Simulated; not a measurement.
Computed results, one entry a study.

4-layer 2H-CrTe2 (2H stacking) in a perpendicular field. The cell holds 12 atoms: 8 Te and 4 Cr. Its edges and angles: a = 3.393 Å, b = 3.393 Å, c = 41.578 Å, α = 90.0°, β = 90.0°, γ = 120.0°. Regions: layer 1: 2H-CrTe2, 3 atoms (2 Te and 1 Cr); layer 2: 2H-CrTe2, 3 atoms (2 Te and 1 Cr); layer 3: 2H-CrTe2, 3 atoms (2 Te and 1 Cr); layer 4: 2H-CrTe2, 3 atoms (2 Te and 1 Cr). Vacuum lies along c. The calculation used plane-wave DFT, LDA, built-in PAW (and 4 further levels or steps), with cutoff 420 eV, 18×18×1 k-mesh, Fermi-Dirac occupations, smearing width 0.02585 eV, 4 layers, stack 4-layer 2H-CrTe2 (2H stacking), PAW set soft 2 in one of its runs. The gap without field is 0.472 eV, the ionisation energy, upper face is 4.96 eV and the electron affinity, upper face is 4.49 eV. The equivalent conductor thickness, atoms held is 24.9 Å. The equivalent conductor thickness, atoms relaxed is 25.0 Å. It took 13 runs, 85 min in all on 4 threads of Arm Neoverse V1, shared host (the runs of this entry). The induced dipole equals that of a perfect conductor 24.87 Å thick, while the outer atoms lie 23.58 Å apart; an out-of-plane ε follows only once a thickness t is chosen, by 1 − 1/ε = 24.87 Å / t. The gap goes from 0.47 eV to 0.13 eV at 0.35 V/Å. The program's warnings: xc potential rough in thin density. Semilocal functionals give gaps that are too small, and excitons are not included. The main runs have no spin polarisation; a magnetic state could lie lower and would change these results. The field series itself is without spin-orbit coupling.

```xyz
12
Lattice="3.3925 0.0000 0.0000 -1.6963 2.9380 0.0000 0.0000 0.0000 41.5783" Properties=species:S:1:pos:R:3
Te    0.0000    1.9587    9.0000
Cr    0.0000    0.0000   10.6829
Te    0.0000    1.9587   12.3698
Te    0.0000    0.0000   15.7325
Cr    0.0000    1.9587   17.4186
Te    0.0000    0.0000   19.1047
Te    0.0000    1.9587   22.4736
Cr    0.0000    0.0000   24.1598
Te    0.0000    1.9587   25.8459
Te    0.0000    0.0000   29.2085
Cr    0.0000    1.9587   30.8954
Te    0.0000    0.0000   32.5783
```

[Logs are printed without paths, hosts, clocks, repeated set-up lines and the standing remarks that a program may print on its own settings, such as how far it seeks lower states.]

[Hosts, paths, dates, database ids (printed as entryN), source tags and the programs' standing remarks are cut or masked in the printed files.]

[Maps of the electrostatic potential energy from the program leave out the sawtooth potential of an applied field or a dipole correction, so their vacuum need not be flat; planar profiles and work functions include it.]
